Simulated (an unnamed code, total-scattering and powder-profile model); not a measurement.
## What does this PDF say?

The sample is crystalline AlSn3B4. Simulated PDF in the usual small-box form: Gaussian pair peaks weighted by bi bj/⟨b⟩² (atomic numbers for X-rays), the baseline −4πρ₀r, resolution damping and a Fourier cut at Qmax. Settings: neutron weights (absorption by B left out), Uiso Sn 0.0054, Al 0.0093, B 0.0093 Å², Qmax 35 Å⁻¹, Qdamp 0.01 Å⁻¹, Qbroad 0.017 Å⁻¹, δ₂ 2.5 Å², r up to 10.0 Å.

r in Å, G in Å⁻²: 0.90 -0.6, 1.05 -0.7, 1.20 -0.9, 1.35 -1.0, 1.50 -1.1, 1.65 -1.2, 1.80 -1.3, 1.95 -1.4, 2.10 0.0, 2.25 5.9, 2.40 1.0, 2.55 -1.7, 2.70 -1.9, 2.85 -2.0, 3.00 -2.1, 3.15 -2.2, 3.30 -2.2, 3.45 -1.0, 3.60 5.5, 3.75 7.0, 3.90 -0.6, 4.05 -2.1, 4.20 2.4, 4.35 5.9, 4.50 0.0, 4.65 -3.0, 4.80 -3.4, 4.95 -3.2, 5.10 -1.3, 5.25 0.3, 5.40 -2.2, 5.55 0.0, 5.70 2.7, 5.85 -1.5, 6.00 -3.9, 6.15 -2.6, 6.30 4.7, 6.45 6.6, 6.60 0.7, 6.75 2.7, 6.90 -0.1, 7.05 -4.1, 7.20 -3.3, 7.35 0.4, 7.50 0.1, 7.65 3.4, 7.80 2.6, 7.95 -3.1, 8.10 -1.3, 8.25 3.6, 8.40 0.6, 8.55 -1.0, 8.70 -3.7, 8.85 -5.1, 9.00 -3.1, 9.15 -1.2, 9.30 1.7, 9.45 -1.1, 9.60 0.5, 9.75 9.8, 9.90 8.6

Q: Which pairs make the first peaks, at what distances and how many?

| maximum (Å) | G (Å⁻²) | heaviest pairs near it |
| --- | --- | --- |
| 2.27 | 6.0 | Sn–B 2.279 Å, 4 per Sn on average; Al–B 2.204 Å, 4 per Al on average |
| 3.69 | 8.5 | Sn–Sn 3.690 Å, 8 per Sn on average; B–B 3.600 to 3.780 Å, 12 per B on average; Sn–Al 3.690 Å, 4 per Sn on average |

Weights bi bj/⟨b⟩² an atom pair: Sn–Sn 1.32, Sn–Al 0.73, Sn–B 1.12, Al–Al 0.41, Al–B 0.62, B–B 0.96.

Some elements scatter nearly alike (Sn and B), so their split among the neighbours comes from the model, not from G(r).

Below the shortest distance G follows −4πρ₀r with ρ₀ = 0.0563 Å⁻³, a slope of -0.707 Å⁻³. The cut at Qmax adds ripples of period 2π/Qmax = 0.18 Å.

The structure:

Space group P-43m (no. 215), a = 5.2184 Å.

```csv
site,atom,x,y,z
3c,Sn,0,1/2,1/2
1a,Al,0,0,0
4e,B,0.2439,0.2439,0.2439
```

The structure is made up (other elements in a known structure type) and was relaxed with DFT (r2SCAN) in that symmetry; it need not be stable.

Measured cost: 41 s on 4 threads of Arm Neoverse V2, shared host (unnamed code, cell relaxation, r2SCAN, AlSn3B4, 8 atoms, k-mesh 6×6×6, cutoff 500 eV).

[Logs are printed without paths, hosts, clocks, repeated set-up lines and the standing remarks that a program may print on its own settings, such as how far it seeks lower states.]

[A formula made up here can match a known compound.]
